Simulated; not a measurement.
# 1T-GeCl2 monolayer in a perpendicular field, part 2 of 2

Wanted: the out-of-plane response of the 1T-GeCl2 monolayer. A positive field points along +c.

Plane-wave DFT, PBE-D3(BJ), built-in PAW (set soft_1); PAW set soft_1.

So far. Step 2 (Relaxing the slab): The lattice constant a goes from 3.039 to 3.889 Å.

## Step 3: Atoms held, field 0

A sawtooth potential applies the field, turning back in the middle of the vacuum. With the dipole correction the typed value is the field outside the slab. The induced dipole is small, so the SCF threshold is tight.

The cell differs from the one that the last finished run ended in (c 36.188 → 20.989 Å).

Input file input.yaml:

```yaml
crystal:
  lattice:
    - [3.8888564925, 0.0, 0.0]
    - [-1.9444282463, 3.3678485142, 0.0]
    - [0.0, 0.0, 20.9889915087]
  atoms:
    - { symbol: Cl, position: [0.6666666667, 0.3333333333, 0.4287962095] }
    - { symbol: Ge, position: [0.0, 0.0, 0.5] }
    - { symbol: Cl, position: [0.3333333333, 0.6666666667, 0.5712037905] }
kpoints:
  mp_grid: { grid: [18, 18, 1] }
  band_path:
    path: [[0, 0, 0], [0.5, 0, 0], [0.33333333, 0.33333333, 0], [0, 0, 0]]
    npoints: 16
hamiltonian:
  xc: pbe
  dispersion: d3bj
  pseudopotentials: { kind: paw, paw: { folder: soft_1 } }
scf:
  occupations: { method: fermi_dirac, width: 0.02585 }
  convergence: { dr2_threshold: 1.0e-10 }
efield:
  axis: 3
  dipole_correction: true
  ramp_position: 0.97
  ramp_width: 0.06
  amplitude: 0
output:
  dos: { projected: true, e_range: [-6, 5] }
  write_potential: true
  write_density: true
  volumetric_format: npy
  elf: true
```

On the command line:

```sh
$ dft run input.yaml --threads 2 --pin off --max-ram 3072MiB --backend cpu --events-out ev --progress --plain --runs-dir out
```

Numbers of over 12 decimals in the logs are rounded to 6 here.

Output:

```text
[...]
Crystal: 3 atoms, lattice volume = 274.894 Å³
Basis set: ecut = 420 eV, 5423 PW (Γ)
Bands: 18, of which v1, the nominal top of the filled ones, is band 14 counted from 1 (13 counted from 0)
Symmetry: 6 space group operations
k-points: 37 of 324 (time reversal used)
[...]
SCF iter   1: F=—  HF=-6457.149586 eV  |F-HF|=—  |Δ(HF+E_count)|=         —  Δρ=1.57e-2  dr2=1.54e0  ethr=3.10e-3  p=0.000 e·Å  D=1.88e-14 V/Å  ΔV_dip=-0.00 eV  dr2_dipole=4.09e-9  V_vac-E_F(+/−)=5.46/5.46 eV  ⟨swp⟩=8.0  Hψ=4283  notcnv=0
efield: sawtooth ramp at fractional position 0.9700 (set: `efield.ramp_position`, or a place that a band, a saddle search or an elastic batch's reference lends), width 0.0600; the density the first Hamiltonian is built on has a dipole p = 0.000 e·Å; the dipole correction subtracts the counter field D = 1.88e-14 V/Å, which shifts the + side's vacuum level by -0.00 eV against the − side's; the planar-averaged density in the ramp window peaks in size at 1.4e-6 e/Å³
[...]
SCF iter   2: F=—  HF=-6456.835464 eV  |F-HF|=—  |Δ(HF+E_count)|=   3.14e-1  Δρ=9.02e-3  dr2=4.20e-1  ethr=3.10e-3  p=-0.000 e·Å  D=-3.67e-5 V/Å  ΔV_dip=0.00 eV  dr2_dipole=3.55e-8  V_vac-E_F(+/−)=6.00/6.00 eV  ⟨swp⟩=3.1  Hψ=1588  notcnv=0
[...]
SCF iter  14: F=-6456.734191 eV  HF=-6456.734191 eV  |F-HF|=3.64e-12  |Δ(HF+E_count)|=  6.82e-11  Δρ=5.46e-8  dr2=1.41e-11  ethr=1.00e-12  p=0.000 e·Å  D=2.27e-7 V/Å  ΔV_dip=-0.00 eV  dr2_dipole=1.60e-12  V_vac-E_F(+/−)=5.63/5.63 eV  ⟨swp⟩=3.2  Hψ=1645  notcnv=0
[...]
SCF 1 converged in 14 iterations: F = -6456.734191 eV  dr2 = 1.41e-11
[...]
NSCF: frozen V_eff on 49 k-points
efield: sawtooth ramp at fractional position 0.9700 (kept from the solve that this one continues, or follows in the run), width 0.0600; the density the first Hamiltonian is built on has a dipole p = 0.000 e·Å; the dipole correction subtracts the counter field D = 2.27e-7 V/Å, which shifts the + side's vacuum level by -0.00 eV against the − side's; the planar-averaged density in the ramp window peaks in size at 1.4e-6 e/Å³
WARN: The output density's exchange-correlation potential varies sharply where the density is thin. Do not read a vacuum level from v_tot or v_xc, or from such a field of the output density. On a cell that repeats whose density bears no net charge and no dipole along the vacuum's axis use v_es (v_loc + v_h of the components); under efield.dipole_correction with no amplitude use v_es + v_field, which holds any externa [...]
SCF converged after 14 iterations
Free energy (F): -6456.734191 eV
[...]
Internal energy: -6456.734191 eV  (E = F + TS)
E sigma→0 (E₀):  -6456.734191 eV
Fermi energy:    -2.802051 eV
Dipole field:    D = -0.000001 V/Å  (p = -0.000002 e·Å, saw-weighted, corrected)
Work function:   Φ+ = 5.6278 eV   Φ− = 5.6278 eV
Levels:          The Fermi level and band energies are counted from a zero that moves with the ramp; work functions are not
[...]
--- Band table (eV; the first three rows and the last of 37) ---
  k-point 0: bands = [... 10 lower, -5.9468, -5.8601, -5.8601, -4.7538, -1.4836, -0.0743, -0.0743, 2.3434]
  k-point 1: bands = [... 10 lower, -5.9441, -5.8947, -5.8115, -4.6567, -1.3805, -0.1142, -0.0422, 2.4022]
  k-point 2: bands = [... 10 lower, -6.0592, -5.9328, -5.7687, -4.4722, -1.1259, -0.1774, 0.0463, 2.5554]
  k-point 36: bands = [... 10 lower, -7.3332, -5.9732, -5.9732, -4.1956, 0.4114, 0.4114, 0.9100, 4.6097]
```

Run time: 19 s. Hardware: 2 threads of Arm Neoverse V1, shared host; peak memory 0.53 GiB.

The column dr2 measures how far the density is from self-consistency, as an energy; F and HF (Harris–Foulkes) agree once it is small.

This step gave:

| Quantity | Value |
| --- | --- |
| dipole along the normal | -1.86e-6 e·Å |
| gap along the path | 2.712 eV |
| smallest direct gap along the path | 3.270 eV |
| ionisation energy, upper face | 7.021 eV |
| electron affinity, upper face | 4.309 eV |
| gap, the smaller of path and mesh | 2.712 eV |

Running mean over a fixed 2.8 Å (it still follows the layers) of the planar mean; the ramp of the sawtooth is left out. Electron's electrostatic potential energy less the Fermi level against z:

z (Å), electron's electrostatic potential energy less the Fermi level (eV) and a bar from the least value:
```
      3.0       5.63 ##############################
      3.5       5.63 ##############################
      4.0       5.63 ##############################
      4.5       5.63 ##############################
      5.0       5.63 ##############################
      5.5       5.62 ##############################
      6.0       5.61 ##############################
      6.5       5.54 ##############################
      7.0       5.14 ############################
      7.5       3.81 ########################
      8.0       2.08 ##################
      8.5       0.53 #############
      9.0      -1.11 ########
      9.5      -2.69 ###
     10.0      -3.43 
     10.5      -3.51 
     11.0      -3.43 
     11.5      -2.66 ###
     12.0      -1.07 ########
     12.5       0.56 #############
     13.0       2.12 ##################
     13.5       3.85 ########################
     14.0       5.16 ############################
     14.5       5.54 ##############################
     15.0       5.61 ##############################
     15.5       5.62 ##############################
     16.0       5.63 ##############################
     16.5       5.63 ##############################
     17.0       5.63 ##############################
     17.5       5.63 ##############################
     18.0       5.63 ##############################
```

The density of states has structure finer than the step of the table below, so its rows give means over 0.2 eV, whole bins alone (the curve runs from -6 to 3.29 eV). Peaks (eV: height): -3.99: 7.00, -3.24: 11.0, -3.11: 34.1, -3.02: 22.0, -1.45: 13.1, 3.21: 7.95.

The density of states by energy, zero at the Fermi level of the run, which the smearing sets inside the gap; means over each step:

energy (eV), density of states (states/eV a cell) and a bar:
```
     -5.6        0.0 
     -5.4        0.8 ##
     -5.2        2.6 #######
     -5.0        2.8 ########
     -4.8        2.2 ######
     -4.6        2.1 ######
     -4.4        2.9 ########
     -4.2        3.9 ###########
     -4.0        4.8 #############
     -3.8        2.8 ########
     -3.6        2.0 ######
     -3.4        2.8 ########
     -3.2        9.8 ###########################
     -3.0       10.9 ##############################
     -2.8        0.0 
     -2.6        0.0 
     -2.4        0.0 
     -2.2        0.0 
     -2.0        0.1 
     -1.8        2.0 #####
     -1.6        4.1 ###########
     -1.4        3.8 ###########
     -1.2        0.0 
     -1.0        0.0 
     -0.8        0.0 
     -0.6        0.0 
     -0.4        0.0 
     -0.2        0.0 
      0.0        0.0 
      0.2        0.0 
      0.4        0.0 
      0.6        0.0 
      0.8        0.0 
      1.0        0.0 
      1.2        0.0 
      1.4        0.2 
      1.6        0.3 #
      1.8        0.4 #
      2.0        0.7 ##
      2.2        2.1 ######
      2.4        2.3 ######
      2.6        2.8 ########
      2.8        2.8 ########
      3.0        3.3 #########
```

Projected DOS per atom over height of the atomic layer and energy from the Fermi level. Layers: Cl Ge Cl from below.

Ten even steps from '_' (0.00 states/eV) to '@' (3.88 states/eV), each cell a mean:
```
..%%..
__++__
__==__
__..__
______
______
______
______
______
______
______
--::--
______
______
--__--
@@__@@
::__::
==::==
::..::
::..::
..__..
______
```
Columns: height of the atomic layer (Å) from 9 to 12.0; rows upwards: energy from the Fermi level (eV) from -5.96 to 3.31.

The electronic bands at the labelled points (eV, zero at the Fermi level of the run, which the smearing sets inside the gap):

```
  point  band 11  band 12  band 13  band 14  band 15  band 16  band 17  band 18
      Γ    -3.14    -3.06    -3.06    -1.95     1.32     2.73     2.73     5.15
halfway    -3.76    -3.10    -2.98    -1.52     2.11     3.09     3.17     5.84
      M    -3.98    -3.11    -3.07    -1.93     2.29     3.44     3.70     5.71
halfway    -4.16    -3.23    -3.09    -1.58     2.78     3.30     3.70     6.29
      K    -4.53    -3.17    -3.17    -1.39     3.21     3.21     3.71     7.41
halfway    -3.55    -3.28    -3.00    -1.43     2.59     2.78     3.35     6.16
      Γ    -3.14    -3.06    -3.06    -1.95     1.32     2.73     2.73     5.15
```

ELF in the ca plane at fractional y = 0.000, with atoms of Ge within 0.2 Å of it. It is the smooth field of the valence electrons, not physical close to the nuclei.

Values, 6 rows by 16 columns, each cell a mean:
```
0.00 0.00 0.00 0.00 0.00 0.00 0.02 0.15 0.44 0.44 0.15 0.02 0.00 0.00 0.00 0.00
0.00 0.00 0.00 0.00 0.00 0.02 0.21 0.34 0.32 0.32 0.34 0.21 0.02 0.00 0.00 0.00
0.00 0.00 0.00 0.00 0.00 0.07 0.49 0.71 0.24 0.24 0.71 0.49 0.07 0.00 0.00 0.00
0.00 0.00 0.00 0.00 0.00 0.05 0.43 0.64 0.23 0.23 0.64 0.43 0.05 0.00 0.00 0.00
0.00 0.00 0.00 0.00 0.00 0.01 0.12 0.22 0.39 0.39 0.22 0.12 0.01 0.00 0.00 0.00
0.00 0.00 0.00 0.00 0.00 0.00 0.01 0.16 0.45 0.45 0.16 0.01 0.00 0.00 0.00 0.00
```
Columns run along c (16.0 Å, from fractional 0.08 to 0.85 of the cell), rows up along a (3.9 Å). Atoms in or near the plane, at fractional coordinates: Ge at (0.50, 0.00).

Valence density in the ca plane at fractional y = 0.000, with atoms of Ge within 0.2 Å of it. It is the smooth field of the valence electrons, not physical close to the nuclei.

Values in units of 1e0 e/Å³, 6 rows by 16 columns, each cell a mean:
```
0.0 0.0 0.0 0.0 0.0 0.0 0.0 0.1 4.5 4.5 0.1 0.0 0.0 0.0 0.0 0.0
0.0 0.0 0.0 0.0 0.0 0.0 0.0 0.1 0.2 0.2 0.1 0.0 0.0 0.0 0.0 0.0
0.0 0.0 0.0 0.0 0.0 0.0 0.1 0.3 0.1 0.1 0.3 0.1 0.0 0.0 0.0 0.0
0.0 0.0 0.0 0.0 0.0 0.0 0.1 0.2 0.1 0.1 0.2 0.1 0.0 0.0 0.0 0.0
0.0 0.0 0.0 0.0 0.0 0.0 0.0 0.1 0.5 0.5 0.1 0.0 0.0 0.0 0.0 0.0
0.0 0.0 0.0 0.0 0.0 0.0 0.0 0.1 8.5 8.5 0.1 0.0 0.0 0.0 0.0 0.0
```
Columns run along c (16.0 Å, from fractional 0.08 to 0.85 of the cell), rows up along a (3.9 Å). Atoms in or near the plane, at fractional coordinates: Ge at (0.50, 0.00).

Electrostatic potential energy in the ca plane at fractional y = 0.000, with atoms of Ge within 0.2 Å of it. With pseudopotentials it is smooth inside the atoms' cores, unlike the true potential.

Ten even steps from '0' (-23 eV) to '9' (3 eV), each cell a mean:
```
99999999999999999999861000047999999999999999
99999999999999999999874100268999999999999999
99999999999999999999987655788999999999999999
99999999999999999999888888888899999999999999
99999999999999999998888888888899999999999999
99999999999999999998888888888899999999999999
99999999999999999999888777788999999999999999
99999999999999999999986312578999999999999999
99999999999999999999872000058999999999999999
99999999999999999999861000037999999999999999
```
Columns run along c (16.0 Å, from fractional 0.08 to 0.85 of the cell; values clipped at the 3rd and 97th percentile), rows up along a (3.9 Å). Atoms in or near the plane, at fractional coordinates: Ge at (0.50, 0.00).

The gap is 2.71 eV, with the valence edge 7.02 eV and the conduction edge 4.31 eV under the upper vacuum level.

## Step 4: Single point, field 0.1 V/Å

Edit input.yaml of step 3 so:

```diff
@@ -24,7 +24,6 @@
   dipole_correction: true
-  ramp_position: 0.97
-  ramp_width: 0.06
-  amplitude: 0
+  ramp_position: 0.939
+  ramp_width: 0.122
+  amplitude: 0.1
 output:
-  dos: { projected: true, e_range: [-6, 5] }
   write_potential: true
@@ -32,2 +31 @@
   volumetric_format: npy
-  elf: true
```

Output:

```text
[...]
Crystal: 3 atoms, lattice volume = 274.894 Å³
Basis set: ecut = 420 eV, 5423 PW (Γ)
Bands: 18, of which v1, the nominal top of the filled ones, is band 14 counted from 1 (13 counted from 0)
Symmetry: 6 space group operations
k-points: 37 of 324 (time reversal used)
[...]
--- Band table (eV; the first three rows and the last of 37) ---
  k-point 0: bands = [... 10 lower, -5.9476, -5.8573, -5.8573, -4.7538, -1.4840, -0.0746, -0.0746, 2.1332]
  k-point 1: bands = [... 10 lower, -5.9444, -5.8939, -5.8106, -4.6567, -1.3809, -0.1146, -0.0425, 2.1802]
  k-point 2: bands = [... 10 lower, -6.0593, -5.9329, -5.7683, -4.4723, -1.1263, -0.1779, 0.0460, 2.3079]
  k-point 36: bands = [... 10 lower, -7.3336, -5.9819, -5.9649, -4.1958, 0.4103, 0.4118, 0.9097, 4.6025]
[key lines of the parts left out:]
SCF converged after 13 iterations
Free energy (F): -6456.735732 eV
Fermi energy:    -2.802363 eV
Dipole field:    D = 0.020287 V/Å  (p = 0.030819 e·Å, saw-weighted, corrected)
```

Wall time 19 s (2 threads); peak memory 0.51 GiB.

The dipole is 0.0308 e·Å, and the gap 2.712 eV.

## Step 5: Atoms held, field -0.1 V/Å

Edit input.yaml of step 4 so:

```diff
@@ -26,3 +26,3 @@
   ramp_width: 0.122
-  amplitude: 0.1
+  amplitude: -0.1
 output:
```

Output:

```text
[...]
Crystal: 3 atoms, lattice volume = 274.894 Å³
Basis set: ecut = 420 eV, 5423 PW (Γ)
Bands: 18, of which v1, the nominal top of the filled ones, is band 14 counted from 1 (13 counted from 0)
Symmetry: 6 space group operations
k-points: 37 of 324 (time reversal used)
[...]
--- Band table (eV; the first three rows and the last of 37) ---
  k-point 0: bands = [... 10 lower, -5.9476, -5.8573, -5.8573, -4.7538, -1.4840, -0.0746, -0.0746, 2.1332]
  k-point 1: bands = [... 10 lower, -5.9444, -5.8939, -5.8106, -4.6567, -1.3809, -0.1146, -0.0425, 2.1802]
  k-point 2: bands = [... 10 lower, -6.0593, -5.9329, -5.7683, -4.4723, -1.1263, -0.1779, 0.0460, 2.3079]
  k-point 36: bands = [... 10 lower, -7.3336, -5.9819, -5.9649, -4.1958, 0.4103, 0.4118, 0.9097, 4.6025]
[key lines of the parts left out:]
SCF converged after 13 iterations
Free energy (F): -6456.735732 eV
Fermi energy:    -2.802363 eV
Dipole field:    D = -0.020287 V/Å  (p = -0.030819 e·Å, saw-weighted, corrected)
```

Elapsed: 19 s, on 2 threads; peak memory 0.51 GiB; 37 s of CPU time.

The dipole is -0.0308 e·Å, and the gap 2.712 eV.

## Step 6: Response, atoms held

This step: plane-wave DFT, PBE-D3(BJ), built-in PAW (set soft_1); response to a field along the normal, atoms held; PAW set soft_1.

The dipoles give the slope, and the difference of two potentials shows where the field is screened.

This step gave:

```yaml
equivalent_conductor_thickness_p_eps_0ae: 4.258 Å
distance_between_the_outer_atoms: 2.989 Å
```

Dipole of the cell against applied field:

```csv
applied field (V/Å),dipole of the cell (e·Å)
-0.1000,-0.0308
0.0000,-1.9e-6
0.1000,0.0308
```

Local field over the applied field, running mean. From the potentials at -0.1 and 0.1 V/Å; running mean over 2.5 Å. The local field over applied field by z:

```csv
z (Å),local field over applied field
4.08,1.000
4.37,1.000
4.81,0.999
5.10,0.998
5.54,0.995
5.83,0.991
6.12,0.981
6.56,0.951
6.85,0.911
7.14,0.853
7.58,0.733
7.87,0.640
8.31,0.493
8.60,0.397
8.89,0.308
9.33,0.204
9.62,0.158
9.91,0.129
10.35,0.108
10.64,0.108
11.08,0.129
11.37,0.158
11.66,0.204
12.10,0.308
12.39,0.397
12.68,0.493
13.12,0.640
13.41,0.733
13.85,0.853
14.14,0.911
14.43,0.951
14.87,0.981
15.16,0.991
15.45,0.995
15.89,0.998
16.18,0.999
16.62,1.000
16.91,1.000
```

Electrons, planar mean, per unit field. Induced electron density against z:

z (Å), induced electron density (e/Å³ per V/Å) and a bar from the least value:
```
     4.08    0.00000 ###############
     4.37    0.00000 ###############
     4.81    0.00000 ###############
     5.10    0.00001 ###############
     5.54    0.00002 ###############
     5.83    0.00004 ###############
     6.12    0.00008 ###############
     6.56    0.00022 ################
     6.85    0.00043 #################
     7.14    0.00080 ###################
     7.58    0.00186 ########################
     7.87    0.00283 ############################
     8.31    0.00327 ##############################
     8.60    0.00226 #########################
     8.89    0.00144 ######################
     9.33    0.00076 ###################
     9.62    0.00027 ################
     9.91   -0.00009 ###############
    10.35   -0.00034 #############
    10.64    0.00034 #################
    11.08    0.00009 ###############
    11.37   -0.00027 ##############
    11.66   -0.00076 ###########
    12.10   -0.00144 ########
    12.39   -0.00226 #####
    12.68   -0.00327 
    13.12   -0.00283 ##
    13.41   -0.00186 ######
    13.85   -0.00080 ###########
    14.14   -0.00043 #############
    14.43   -0.00022 ##############
    14.87   -0.00008 ###############
    15.16   -0.00004 ###############
    15.45   -0.00002 ###############
    15.89   -0.00001 ###############
    16.18    0.00000 ###############
    16.62    0.00000 ###############
    16.91    0.00000 ###############
```

The smaller of the gaps on the path and on the k-mesh, counted as 0 under 0.03 eV. The gap stays at 2.71 eV for applied field from -0.1 to 0.1 V/Å.

By hand: between -0.1 and 0.1 V/Å the dipole changes by 0.06164 e·Å, a slope of 0.3082 e·Å²/V. A perfect conductor of thickness t has p = ε₀AEt, so t = 180.95 × 0.3082 / 13.097 = 4.26 Å (e/ε₀ = 180.95 V·Å, A in Å²).

The induced dipole is that of a conductor 4.26 Å thick.

## Step 7: Outcome

```
gap without field                          : 2.71 eV
ionisation energy, upper face              : 7.02 eV
electron affinity, upper face              : 4.31 eV
equivalent conductor thickness, atoms held : 4.26 Å
```

What this shows: The induced dipole equals that of a perfect conductor 4.26 Å thick, while the outer atoms lie 2.99 Å apart; an out-of-plane ε follows only once a thickness t is chosen, by 1 − 1/ε = 4.26 Å / t. The gap stays within 0.01 eV of 2.71 eV over the fields run, up to 0.1 V/Å in size. Semilocal functionals give gaps that are too small, and excitons are not included. Spin-orbit coupling is left out.

[Logs are printed without paths, hosts, clocks, repeated set-up lines and the standing remarks that a program may print on its own settings, such as how far it seeks lower states.]

[Hosts, paths, dates, database ids (printed as entryN), source tags and the programs' standing remarks are cut or masked in the printed files.]

[Maps of the electrostatic potential energy from the program leave out the sawtooth potential of an applied field or a dipole correction, so their vacuum need not be flat; planar profiles and work functions include it.]

[The density of states shown here was stored with 400 of the rows of the run's finer table, so its peaks can read low, often by over a quarter, or be missed, and its means over a window can be off by a tenth or more.]
